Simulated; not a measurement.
**The alpha-Ga2S3 ferroelectric layer monolayer between two gates**

Wanted: Fermi level and gate voltage of the alpha-Ga2S3 ferroelectric layer monolayer as it is charged.

Main program and level: unnamed code; plane-wave DFT, PBE-D3(BJ), built-in PAW.

## 1. Set-up

The cell holds 5 atoms: 3 S and 2 Ga. Cell: a = 3.650 Å, b = 3.650 Å, c = 43.404 Å, α = 90.0°, β = 90.0°, γ = 120.0°. Vacuum lies along c.

## 2. Relaxation

The starting cell is a guess, so the in-plane lattice and the atoms are relaxed first, with the slab cut off from its images along the normal.

Contents of input.yaml:

```yaml
crystal:
  lattice:
    - [3.65, 0.0, 0.0]
    - [-1.825, 3.1609927238, 0.0]
    - [0.0, 0.0, 43.4042854862]
  atoms:
    - { symbol: S, position: [0.0, 0.0, 0.4285291139] }
    - { symbol: Ga, position: [0.3333333333, 0.6666666667, 0.454505918] }
    - { symbol: S, position: [0.3333333333, 0.6666666667, 0.5068049013] }
    - { symbol: Ga, position: [0.6666666667, 0.3333333333, 0.5426718865] }
    - { symbol: S, position: [0.0, 0.0, 0.5714708861] }
  periodic: [true, true, false]
kpoints:
  mp_grid: { grid: [12, 12, 1] }
hamiltonian:
  xc: pbe
  dispersion: d3bj
scf:
  occupations: { method: fermi_dirac, width: 0.05 }
  convergence: { dr2_threshold: 1.0e-09 }
relax:
  f_tol: 0.004
  max_steps: 90
  cell: {}
output:
  write_potential: true
  write_density: true
  volumetric_format: npy
```

On the command line:

```console
$ dft run input.yaml --threads 4 --pin off --max-ram 16384MiB --backend cpu --events-out ev --progress --plain --runs-dir out
```

Numbers of over 12 decimals in the logs are rounded to 6 here.

Output:

```text
Warning: relax.cell: scf.convergence.dr2_threshold = 1e-9 eV is looser than the 1.90418979045e-10 eV advised for a relaxation that steers and ends on the stress (1e-10 eV for each atom of the cell: 5, times the square of relax.cell.stress_2d_tol = 0.05 N/m over 16.2 Å (the atoms' height at the walk's start and 5 Å past either face), 3.086e-2 GPa, over a crystal's default 0.05). What an SCF threshold leaves in a stress goes as its square root, and in the free energy as the threshold itself, and one threshold admits the most on a small cell: [figures from the program's tests cut] Set scf.convergence.dr2_threshold to 1.90418979045e-10 eV or tighter. [rest of the remark cut]
Engine: dft, x86_64-unknown-linux-gnu
Pseudopotentials: kind: paw
Pseudopotential: S, paw, valence charge 6, recommended cutoff 420 eV (normal), S.paw
Pseudopotential: Ga, paw, valence charge 13, recommended cutoff 420 eV (normal), Ga.paw
Functional definition: PBE
  parameter kappa = 0.804
  parameter beta = 0.066725
  exchange = pbe_x(kappa = kappa, mu = beta*pi^2/3)
  correlation = pbe_c(beta = beta)
Crystal: 5 atoms, lattice volume = 500.782 Å³
Basis set: ecut = 420 eV, 9649 PW (Γ), exchange–correlation on 50×50×600 points (8 copies of the dense FFT grid, shifted against one another)
Bands: 27, of which v1, the nominal top of the filled ones, is band 22 counted from 1 (21 counted from 0)
Symmetry: 6 space group operations
Space group: P3m1 (ITA 156), of the structure as read, at distance tolerance 7.9e-5 Å
k-points: 19 of 144 (time reversal used)
Non-local potential: S, projectors of the file, l = 0: 2, l = 1: 2, l = 2: 2
Non-local potential: Ga, projectors of the file, l = 0: 2, l = 1: 2, l = 2: 3, l = 3: 1
PAW form: soft (Blöchl's): semilocal exchange-correlation on the pseudo side does not see the compensation charge
PAW one-centre angular grid: S, 110 points (default); XC on 64 Gauss nodes
PAW one-centre angular grid: Ga, 590 points (default); XC on 64 Gauss nodes
Initial density: superposition of atomic densities (neutral atoms: chi_scale 0, normalization atom), corrected by the library's trained network
Initial wavefunctions: pseudopotential atomic-orbital guess
Functional: x = pbe(κ = 0.804, μ = 0.219515), c = pbe(β = 0.066725)
SCF iter   1: F=—  HF=-10276.291381 eV  |F-HF|=—  |Δ(HF+E_count)|=         —  Δρ=9.28e-4  dr2=5.02e-2  ethr=1.77e-3  ⟨swp⟩=12.2  Hψ=3593  notcnv=0
preconditioner: auto → Resta (q_TF=auto, 1.819 Å⁻¹)  ε∞=1.7  [insulator: Δε(μ)=1.601 eV  Ē_g=13.443 eV  σ=0.050 eV  W_gap=1.00  n_scr=24 (ndim 8)  ℏωp=11.0 eV  f_vac=0.771  D(μ)=0.00/eV (n_scr^D=0)  ε∞_Penn≈1.7  vacuum switching on, ρ_ref=1.3e-2 e/Å³]
SCF iter   2: F=—  HF=-10276.308721 eV  |F-HF|=—  |Δ(HF+E_count)|=   1.73e-2  Δρ=1.80e-3  dr2=2.57e-1  ethr=1.14e-4  ⟨swp⟩=4.8  Hψ=1361  notcnv=0  defer=11
SCF iter   3: F=—  HF=-10276.285986 eV  |F-HF|=—  |Δ(HF+E_count)|=   2.27e-2  Δρ=3.08e-4  dr2=1.40e-3  ethr=1.14e-4  ⟨swp⟩=3.7  Hψ=873  notcnv=0  defer=9
SCF iter   4: F=—  HF=-10276.286182 eV  |F-HF|=—  |Δ(HF+E_count)|=   1.96e-4  Δρ=1.64e-4  dr2=3.36e-4  ethr=3.18e-6  ⟨swp⟩=3.3  Hψ=1424  notcnv=0  defer=8
SCF iter   5: F=—  HF=-10276.286329 eV  |F-HF|=—  |Δ(HF+E_count)|=   1.47e-4  Δρ=6.06e-5  dr2=1.21e-5  ethr=7.64e-7  ⟨swp⟩=2.3  Hψ=719  notcnv=0  defer=8
SCF iter   6: F=—  HF=-10276.286297 eV  |F-HF|=—  |Δ(HF+E_count)|=   3.22e-5  Δρ=3.28e-5  dr2=3.62e-6  ethr=2.75e-8  ⟨swp⟩=2.8  Hψ=1075  notcnv=0  defer=8
SCF iter   7: F=—  HF=-10276.286293 eV  |F-HF|=—  |Δ(HF+E_count)|=   3.74e-6  Δρ=8.00e-6  dr2=3.44e-7  ethr=8.24e-9  ⟨swp⟩=3.3  Hψ=1225  notcnv=0  defer=8
SCF iter   8: F=—  HF=-10276.286294 eV  |F-HF|=—  |Δ(HF+E_count)|=   3.99e-7  Δρ=2.24e-6  dr2=2.77e-8  ethr=7.83e-10  ⟨swp⟩=2.9  Hψ=1086  notcnv=0  defer=8
SCF iter   9: F=—  HF=-10276.286294 eV  |F-HF|=—  |Δ(HF+E_count)|=   6.91e-8  Δρ=9.53e-7  dr2=8.95e-9  ethr=6.30e-11  ⟨swp⟩=2.8  Hψ=1100  notcnv=0  defer=8
SCF iter  10: F=-10276.286294 eV  HF=-10276.286294 eV  |F-HF|=5.02e-9  |Δ(HF+E_count)|=   1.76e-8  Δρ=2.92e-7  dr2=6.06e-10  ethr=2.27e-12  ⟨swp⟩=8.7  Hψ=4548  notcnv=0
SCF 1 converged in 10 iterations: F = -10276.286294 eV  dr2 = 6.06e-10
  greatest PAW one-centre occupation: 0.996 electrons in one spin orbital (limit 2), on the Ga atom at site 3 (counted from 0), in its partial waves of l = 2
relax step   1: F+E_penalty+E_count = -10276.28629396 eV  Δ(F+E_penalty+E_count) = +0.000e0 eV  max|allowed force component| = 1.054e0 eV/Å  Δτ_max = 0.0000 Å  P = -3.413 N/m  Ω = 500.782 Å³  fix = [c, alpha, beta]  reactions: c +0.000 N/m  (10 SCF iters, accepted)
Crystal: 5 atoms, lattice volume = 501.247 Å³
Basis set: ecut = 420 eV, 9673 PW (Γ), exchange–correlation on 50×50×600 points (8 copies of the dense FFT grid, shifted against one another)
Initial density: handed on by an earlier stage of this run
Initial wavefunctions: those handed on with the density
iter 1 solved again at ethr=1.50e-4 eV; its pass at ethr=3.10e-3 eV (dr2=6.59e-2 eV) is discarded
SCF iter   1: F=—  HF=-10276.412241 eV  |F-HF|=—  |Δ(HF+E_count)|=         —  Δρ=4.78e-3  dr2=7.33e-2  ethr=1.50e-4  ⟨swp⟩=2.3  Hψ=3870  notcnv=0
preconditioner: auto → Resta (q_TF=auto, 1.819 Å⁻¹)  ε∞=1.6  [insulator: Δε(μ)=1.637 eV  Ē_g=13.675 eV  σ=0.050 eV  W_gap=1.00  n_scr=24 (ndim 8)  ℏωp=11.0 eV  f_vac=0.779  D(μ)=0.00/eV (n_scr^D=0)  ε∞_Penn≈1.6  vacuum switching on, ρ_ref=1.4e-2 e/Å³]
SCF iter   2: F=—  HF=-10276.401790 eV  |F-HF|=—  |Δ(HF+E_count)|=   1.05e-2  Δρ=2.17e-3  dr2=2.02e-2  ethr=1.50e-4  ⟨swp⟩=3.7  Hψ=1030  notcnv=0  defer=2
SCF iter   3: F=—  HF=-10276.401277 eV  |F-HF|=—  |Δ(HF+E_count)|=   5.14e-4  Δρ=1.24e-3  dr2=1.76e-2  ethr=4.58e-5  ⟨swp⟩=3.8  Hψ=1019  notcnv=0  defer=3
SCF iter   4: F=—  HF=-10276.400171 eV  |F-HF|=—  |Δ(HF+E_count)|=   1.11e-3  Δρ=4.31e-4  dr2=9.98e-3  ethr=4.01e-5  ⟨swp⟩=2.7  Hψ=831  notcnv=0  defer=11
SCF iter   5: F=—  HF=-10276.399227 eV  |F-HF|=—  |Δ(HF+E_count)|=   9.45e-4  Δρ=1.71e-4  dr2=1.16e-4  ethr=2.27e-5  ⟨swp⟩=2.1  Hψ=630  notcnv=0  defer=11
SCF iter   6: F=—  HF=-10276.399278 eV  |F-HF|=—  |Δ(HF+E_count)|=   5.14e-5  Δρ=8.47e-5  dr2=3.02e-5  ethr=2.63e-7  ⟨swp⟩=3.1  Hψ=1049  notcnv=0  defer=11
SCF iter   7: F=—  HF=-10276.399254 eV  |F-HF|=—  |Δ(HF+E_count)|=   2.35e-5  Δρ=1.96e-5  dr2=1.37e-6  ethr=6.85e-8  ⟨swp⟩=2.8  Hψ=974  notcnv=0  defer=11
SCF iter   8: F=—  HF=-10276.399234 eV  |F-HF|=—  |Δ(HF+E_count)|=   2.07e-5  Δρ=4.90e-6  dr2=2.41e-7  ethr=3.11e-9  ⟨swp⟩=3.1  Hψ=1122  notcnv=0  defer=13
[...]
SCF iter   7: F=—  HF=-10276.428639 eV  |F-HF|=—  |Δ(HF+E_count)|=   1.19e-6  Δρ=1.08e-5  dr2=9.90e-7  ethr=1.47e-8  ⟨swp⟩=3.1  Hψ=975  notcnv=0  defer=1
SCF iter   8: F=—  HF=-10276.428617 eV  |F-HF|=—  |Δ(HF+E_count)|=   2.15e-5  Δρ=3.61e-6  dr2=4.46e-8  ethr=2.25e-9  ⟨swp⟩=2.6  Hψ=976  notcnv=0  defer=1
SCF iter   9: F=—  HF=-10276.428617 eV  |F-HF|=—  |Δ(HF+E_count)|=   2.60e-8  Δρ=1.35e-6  dr2=7.14e-9  ethr=1.01e-10  ⟨swp⟩=3.0  Hψ=1140  notcnv=0  defer=1
SCF iter  10: F=-10276.428617 eV  HF=-10276.428617 eV  |F-HF|=5.75e-10  |Δ(HF+E_count)|=   1.74e-9  Δρ=2.96e-7  dr2=3.13e-10  ethr=2.27e-12  ⟨swp⟩=9.5  Hψ=4737  notcnv=0
SCF 3 converged in 10 iterations: F = -10276.428617 eV  dr2 = 3.13e-10
relax step   3: F+E_penalty+E_count = -10276.42861709 eV  Δ(F+E_penalty+E_count) = -2.938e-2 eV  max|allowed force component| = 9.875e-2 eV/Å  Δτ_max = 0.0497 Å  P = -0.670 N/m  Ω = 493.268 Å³  energy of the carried Pulay correction = +2.995e-4 eV  fix = [c, alpha, beta]  reactions: c -0.000 N/m  (10 SCF iters, accepted)
[...]
relax step   4: F+E_penalty+E_count = -10276.43145577 eV  Δ(F+E_penalty+E_count) = -2.839e-3 eV  max|allowed force component| = 2.954e-2 eV/Å  Δτ_max = 0.0084 Å  P = -0.079 N/m  Ω = 489.041 Å³  energy of the carried Pulay correction = +4.699e-4 eV  fix = [c, alpha, beta]  reactions: c -0.000 N/m  (9 SCF iters, accepted)
[...]
relax step   5: F+E_penalty+E_count = -10276.43130169 eV  Δ(F+E_penalty+E_count) = +1.541e-4 eV  max|allowed force component| = 7.355e-2 eV/Å  Δτ_max = 0.0053 Å  P = -0.098 N/m  Ω = 488.550 Å³  energy of the carried Pulay correction = +4.898e-4 eV  fix = [c, alpha, beta]  (8 SCF iters, rejected (line search))
[...]
relax step   6: F+E_penalty+E_count = -10276.43161384 eV  Δ(F+E_penalty+E_count) = -1.581e-4 eV  max|allowed force component| = 7.022e-3 eV/Å  Δτ_max = 0.0027 Å  P = -0.017 N/m  Ω = 488.476 Å³  energy of the carried Pulay correction = +4.928e-4 eV  fix = [c, alpha, beta]  reactions: c -0.000 N/m  (8 SCF iters, accepted)
[...]
relax step   7: F+E_penalty+E_count = -10276.43161978 eV  Δ(F+E_penalty+E_count) = -5.937e-6 eV  max|allowed force component| = 1.280e-3 eV/Å  Δτ_max = 0.0003 Å  P = -0.002 N/m  Ω = 488.388 Å³  energy of the carried Pulay correction = +4.963e-4 eV  fix = [c, alpha, beta]  reactions: c -0.000 N/m  (6 SCF iters, accepted)
Initial wavefunctions: pseudopotential atomic-orbital guess (no wavefunctions were taken with the density)
iter 1 solved again at ethr=4.12e-7 eV; its pass at ethr=3.10e-3 eV (dr2=1.81e-4 eV) is discarded
SCF iter   1: F=—  HF=-10276.431200 eV  |F-HF|=—  |Δ(HF+E_count)|=         —  Δρ=1.23e-5  dr2=2.49e-7  ethr=4.12e-7  ⟨swp⟩=5.1  Hψ=5940  notcnv=0
eigensolver tolerance schedule: the retry pair's looser diagonalisation over-reported the residual by 728.40 of it (diagonalisation noise at 0.11 of the residual, at the tolerance the schedule requests for it); recorded, not acted on — ethr = c·dr2/N_el stays at c = 1.0e-1
SCF iter   2: F=—  HF=-10276.431101 eV  |F-HF|=—  |Δ(HF+E_count)|=   9.86e-5  Δρ=1.09e-5  dr2=2.51e-7  ethr=5.65e-10  ⟨swp⟩=3.9  Hψ=1501  notcnv=0
SCF iter   3: F=—  HF=-10276.431101 eV  |F-HF|=—  |Δ(HF+E_count)|=   9.01e-8  Δρ=1.91e-6  dr2=9.45e-8  ethr=5.65e-10  ⟨swp⟩=2.0  Hψ=861  notcnv=0
SCF iter   4: F=—  HF=-10276.431101 eV  |F-HF|=—  |Δ(HF+E_count)|=   6.45e-9  Δρ=1.70e-6  dr2=2.13e-7  ethr=2.15e-10  ⟨swp⟩=2.7  Hψ=1054  notcnv=0
SCF iter   5: F=—  HF=-10276.431101 eV  |F-HF|=—  |Δ(HF+E_count)|=   2.16e-8  Δρ=3.72e-7  dr2=2.05e-9  ethr=2.15e-10  ⟨swp⟩=2.4  Hψ=679  notcnv=0
SCF iter   6: F=-10276.431101 eV  HF=-10276.431101 eV  |F-HF|=1.53e-10  |Δ(HF+E_count)|=  2.98e-10  Δρ=2.00e-7  dr2=2.00e-10  ethr=2.27e-12  ⟨swp⟩=15.5  Hψ=4849  notcnv=0
SCF 8 converged in 6 iterations: F = -10276.431101 eV  dr2 = 2.00e-10
relax step   8: F+E_penalty+E_count = -10276.43110093 eV  Δ(F+E_penalty+E_count) = +5.189e-4 eV  max|allowed force component| = 1.304e-3 eV/Å  Δτ_max = 0.0000 Å  P = -0.000 N/m  Ω = 488.388 Å³  fix = [c, alpha, beta]  reactions: c -0.000 N/m  stress off target by 9.63e-5 N/m on what of the cell is left free  SCF on the basis re-selected at this cell (its energy is not comparable with the rows above)  (6 SCF iters)
basis re-selected at this cell: Δ(F+E_penalty+E_count) = +5.189e-4 eV, ΔP = +0.002 N/m vs the last step (what re-selecting the basis moved, of the pressure what is left beyond the Pulay correction that the steps carried, after the strain that the cell walked since its last selection, with what the two solves' SCF thresholds leave and, on support functions, any second-order correction that the steps lacked; it is no m [...]
WARN: The output density's exchange-correlation potential varies sharply where the density is thin. Do not read a vacuum level from v_tot or v_xc, or from such a field of the output density. On a cell that repeats whose density bears no net charge and no dipole along the vacuum's axis use v_es (v_loc + v_h of the components); under efield.dipole_correction with no amplitude use v_es + v_field, which holds any externa [...]
SCF converged after 6 iterations
Free energy (F): -10276.431101 eV
Harris-Foulkes:  -10276.431101 eV  (|F-HF|=1.53e-10)
Internal energy: -10276.431101 eV  (E = F + TS)
E sigma→0 (E₀):  -10276.431101 eV
Fermi energy:    -5.146152 eV
--- Per-component energies (eV) ---
  E_band       = -685.388809
  E_kinetic    = 551.146133
  E_local      = -134545.181108  (includes V_loc(G=0)·N_el)
  E_nonlocal   = 941.110761
  E_hartree    = 66796.523426
  E_xc         = -427.603265
  E_vxc        = -376.052481  (∫ρ·V_xc dr)
  E_paw        = -5785.725363  (= ΣΔE_a)
  E_vpaw       = -849.457163  (= ΣTr[D̂ρ^β])
  E_aug_tail   = -0.000211  (compensation charges beyond the density's cutoff)
  E_ewald      = 62194.506135
  E_disp       = -1.207611  (pairwise vdW)
  E_smearing   = -0.000000  (= −TS)
  E_closure    = 0.000000  (closes the sum)
  Σ components = -10276.431101   (vs F -10276.431101, Δ=0.00e0)
--- Forces (eV/Å), atoms counted from 1 ---
  atom   1  S      0.00000000    -0.00000000     0.00042006
  atom   2  Ga     0.00000000     0.00000000    -0.00130416
  atom   3  S      0.00000000    -0.00000000     0.00105308
  atom   4  Ga     0.00000000    -0.00000000    -0.00018654
  atom   5  S      0.00000000     0.00000000     0.00001634
  max |Σ_I F_I| component: 1.22e-6 eV/Å
--- 2D stress c σ (N/m, compression-positive) ---
       -0.000096      -0.000000       0.000000
       -0.000000      -0.000096      -0.000000
        0.000000      -0.000000      -0.000000
  P = ½ c Tr σ = -0.0001 N/m
--- Band table (eV; the first three rows and the last of 19) ---
  k-point 0: bands = [... 18 lower, -6.3804, -6.3804, -6.2699, -6.2699, -4.2987, -2.9637, -1.5581, -1.1508, ... 1 higher]
  k-point 1: bands = [... 18 lower, -6.9400, -6.6807, -6.4378, -6.1159, -3.9126, -2.6542, -1.4832, -1.1432, ... 1 higher]
  k-point 2: bands = [... 18 lower, -7.2689, -7.1044, -6.8528, -6.0724, -3.4136, -2.5565, -1.7556, -0.7714, ... 1 higher]
  k-point 18: bands = [... 18 lower, -8.8535, -8.5249, -7.9901, -6.4805, -3.5436, -2.7806, -1.3266, -0.3807, ... 1 higher]
  the weakly bound empty levels are not read free of the cell's end (no_gap_told)
--- Relaxed structure (7 steps of the walk, 6 accepted, 1 SCFs on fresh bases) ---
  F+E_penalty+E_count = -10276.43110093 eV   max|allowed force component| = 1.304e-3 eV/Å   (the final SCF, on the basis selected at the relaxed cell)
  cell:  # Å, volume = 488.3882 Å³
    - [3.604549, 0.0, 0]
    - [-1.802275, 3.121631, 0]
    - [0, 0, 43.4042854862]
  atoms:
    - { symbol: S, position: [-1.4802973661453342e-17, -3.3306690739077814e-17, 0.431367] }
    - { symbol: Ga, position: [0.333333, 0.666667, 0.455812] }
    - { symbol: S, position: [0.333333, 0.666667, 0.506554] }
    - { symbol: Ga, position: [0.666667, 0.333333, 0.541917] }
    - { symbol: S, position: [-1.4802973661453342e-17, -3.3306690739077814e-17, 0.568332] }
```

Wall time 83 s (4 threads of Intel Xeon Platinum 8259CL at 2.50GHz (Skylake/Cascade Lake), shared host); peak memory 0.91 GiB; 5.3 min of CPU time.

Relaxation path:

```tsv
step	energy less that of the first step (eV)	largest force component (eV/Å)	volume (Å³)
1	0.0000	1.0536	500.78
2	-0.1129	0.5835	501.25
3	-0.1423	0.0987	493.27
4	-0.1452	0.0295	489.04
5	-0.1450	0.0736	488.55
6	-0.1453	0.0070	488.48
7	-0.1453	0.0013	488.39
8*	-0.1448	0.0013	488.39
```

Relaxation steps marked * repeat the geometry before them on a plane-wave basis chosen anew for their cell, so energy and pressure can jump there. Relaxation step 5 was tried and not accepted.

The run keeps the 6 symmetry operations that it works with, so distortions that break them were not tested.

```tsv
cell as run	before	after	change
a (Å)	3.650	3.605	-1.2 %
b (Å)	3.650	3.605	-1.2 %
```

The atoms that moved most (Å, along periodic axes as changes of fractional coordinates times the final cell, across vacuum about the mean position):

```tsv
atom	dx	dy	dz	length
S5	0.000	0.000	-0.136	0.136
S1	0.000	0.000	0.123	0.123
Ga2	0.000	0.000	0.057	0.057
Ga4	0.000	0.000	-0.033	0.033
S3	0.000	0.000	-0.011	0.011
```

Final coordinates:

```xyz
5
Lattice="3.6045 0.0000 0.0000 -1.8023 3.1216 0.0000 0.0000 0.0000 43.4043" Properties=species:S:1:pos:R:3
S     0.0000    0.0000   18.7232
Ga    0.0000    2.0811   19.7842
S     0.0000    2.0811   21.9866
Ga    1.8023    1.0405   23.5215
S     0.0000    0.0000   24.6681
```

The lattice constant a goes from 3.650 to 3.605 Å.

[end of part 1 of 3]

[Logs are printed without paths, hosts, clocks, repeated set-up lines and the standing remarks that a program may print on its own settings, such as how far it seeks lower states.]

[Hosts, paths, dates, database ids (printed as entryN), source tags and the programs' standing remarks are cut or masked in the printed files.]

[Maps of the electrostatic potential energy from the program leave out the sawtooth potential of an applied field or a dipole correction, so their vacuum need not be flat; planar profiles and work functions include it.]
